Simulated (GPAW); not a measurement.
Records of electronic-structure calculations.

```xyz
3
Lattice="4.183 0.000 0.000 -2.092 3.623 0.000 0.000 0.000 21.466" Properties=species:S:1:pos:R:3 subject="1T-BiSeBr monolayer: work function by functional and basis" method="GPAW, PAW setups; slab in vacuum (and 2 further levels or steps)" program="GPAW 26.7.0" settings_of_one_run="mode pw, cutoff 400 eV, PBE, k mesh (9, 9), fermi-dirac smearing, smearing width 0.05 eV, nbands 160, dipole on, probe 6.8 Å, vac 9 Å" cost="10 runs, 14 min in all on 1 thread of Arm Neoverse V1, shared host (the runs of this entry)" notes="The levels nearest the Fermi level on the mesh lie 1.56 eV apart, so the slab is gapped there: the smearing puts the Fermi level inside the gap, and from either face the ionisation energy is the work function plus 0.83 eV. Both are Kohn-Sham levels on the mesh, and semilocal gaps are too small, so the affinity tends to come out too large and the ionisation energy too small. Work functions of a gapped slab move with the place of the Fermi level in the gap; over the runs without a planted fault the highest filled level on the mesh lies 6.04 (lcao) to 6.53 eV (vdW-DF2) under the upper vacuum level. The relaxation of atoms and cell ran in a fully periodic cell without the dipole layer, so the atoms of this polar layer felt a small spurious field. The layer’s cell and atoms come from the relaxation; spin-orbit coupling and temperature are left out." work_function_upper_and_lower_face_fermi_level_placed_in_the_gap_by_the_smearing="5.373 and 5.744 eV" ionisation_energy_from_the_upper_face_highest_filled_level_on_the_mesh="6.21 eV" electron_affinity_from_the_upper_face_lowest_empty_kohn_sham_level_on_the_mesh="4.65 eV" dipole_along_the_normal="0.0312 e Å"
Br    2.092    1.208    9.000
Bi    0.000    0.000   10.917
Se    0.000    2.415   12.466
```

[Logs are printed without paths, hosts, clocks, repeated set-up lines and the standing remarks that a program may print on its own settings, such as how far it seeks lower states.]

[Hosts, paths, dates, database ids (printed as entryN), source tags and the programs' standing remarks are cut or masked in the printed files.]
